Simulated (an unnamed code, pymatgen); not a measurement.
**What does SrNiBr6 look like in a diffractometer?**

```cif
data_sample
_cell_length_a 6.42577
_cell_length_b 6.42577
_cell_length_c 18.59491
_cell_angle_alpha 90.0000
_cell_angle_beta 90.0000
_cell_angle_gamma 120.0000
_space_group_name_H-M_alt 'R-3'
_space_group_IT_number 148
loop_
_space_group_symop_operation_xyz
  'x,y,z'
  '-x,-y,-z'
  '-y,x-y,z'
  'y,-x+y,-z'
  '-x+y,-x,z'
  'x-y,x,-z'
  'x+666667/1000000,y+333333/1000000,z+333333/1000000'
  '-x+666667/1000000,-y+333333/1000000,-z+333333/1000000'
  '-y+666667/1000000,x-y+333333/1000000,z+333333/1000000'
  'y+666667/1000000,-x+y+333333/1000000,-z+333333/1000000'
  '-x+y+666667/1000000,-x+333333/1000000,z+333333/1000000'
  'x-y+666667/1000000,x+333333/1000000,-z+333333/1000000'
  'x+333333/1000000,y+666667/1000000,z+666667/1000000'
  '-x+333333/1000000,-y+666667/1000000,-z+666667/1000000'
  '-y+333333/1000000,x-y+666667/1000000,z+666667/1000000'
  'y+333333/1000000,-x+y+666667/1000000,-z+666667/1000000'
  '-x+y+333333/1000000,-x+666667/1000000,z+666667/1000000'
  'x-y+333333/1000000,x+666667/1000000,-z+666667/1000000'
loop_
_atom_site_label
_atom_site_type_symbol
_atom_site_fract_x
_atom_site_fract_y
_atom_site_fract_z
_atom_site_occupancy
  Sr1 Sr 0.333333 0.666667 0.166667 1
  Br1 Br 0.93010 0.66414 0.25986 1
  Ni1 Ni 0.000000 0.000000 0.000000 1
```

A made-up structure: cell and coordinates come from a PBEsol relaxation of a made-up starting structure.

Predict the lines for X-rays of λ = 0.3542 Å, 1° to 9° (lines of intensity 1 or more), with no thermal factor.

| 2θ (°) | d (Å) | I | hkl |
| --- | --- | --- | --- |
| 3.275 | 6.1983 | 4.2 | 003 |
| 3.807 | 5.3313 | 8.6 | 101 |
| 4.251 | 4.7749 | 20.0 | 012 |
| 5.691 | 3.5677 | 36.5 | 104 |
| 6.320 | 3.2129 | 2.0 | 110 |
| 6.552 | 3.0992 | 16.2 | 006 |
| 6.567 | 3.0921 | 8.1 | 015 |
| 7.119 | 2.8525 | 100.0 | 113 |
| 7.380 | 2.7518 | 24.5 | 021 |
| 7.619 | 2.6656 | 23.4 | 202 |
| 8.473 | 2.3973 | 2.0 | 107 |

The strongest lines are 113 at 7.12°, 104 at 5.69° and 021 at 7.38°. Calculated with pymatgen: kinematic powder X-ray diffraction, neutral independent atoms without anomalous dispersion, Lorentz-polarisation factor of an unpolarised beam without monochromator. In this Laue class inequivalent planes fall at the same angle; a line is named by one strong member, which may differ between radiations.

Q: Which lines appear with neutrons of λ = 1.225 Å between 2° and 30°, and how strong are they (all lines; no thermal factor)?

```
2θ (°)   d (Å)      I  hkl
11.342  6.1983   11.5  003
13.194  5.3313   24.9  101
14.740  4.7749   36.1  012
19.771  3.5677   52.4  104
21.980  3.2129    0.0  110
22.797  3.0992   10.7  006
22.850  3.0921    2.0  015
24.799  2.8525  100.0  113
25.721  2.7518   14.7  021
26.568  2.6656   37.3  202
29.606  2.3973    0.2  107
29.731  2.3875    0.1  024
```

The strongest lines are 113 at 24.80°, 104 at 19.77° and 202 at 26.57°. These are simulated lines (pymatgen; kinematic powder neutron diffraction, constant wavelength, bound coherent scattering lengths of natural elements, Lorentz factor 1/(sin² θ cos θ), nuclear scattering alone). In this Laue class inequivalent planes fall at the same angle; a line is named by one strong member, which may differ between radiations.

Scattering powers: Sr Z = 38, b = 7.02 fm, Br Z = 35, b = 6.795 fm and Ni Z = 28, b = 10.3 fm.

Measured cost of the runs behind these results (SrNiBr6), all on 4 threads of AMD EPYC 7B13 (Zen 3), shared host:

| program | run | level | atoms | k-mesh | cutoff | wall time |
| --- | --- | --- | --- | --- | --- | --- |
| pymatgen | X-ray powder pattern | – | – | – | – | 1.5 s |
| pymatgen | neutron powder pattern | – | – | – | – | 1.5 s |
| unnamed code | cell relaxation | PBEsol, spin-polarised | 8 | 5×5×5 | 420 eV | 63 s |

[Logs are printed without paths, hosts, clocks, repeated set-up lines and the standing remarks that a program may print on its own settings, such as how far it seeks lower states.]

[A formula made up here can match a known compound.]
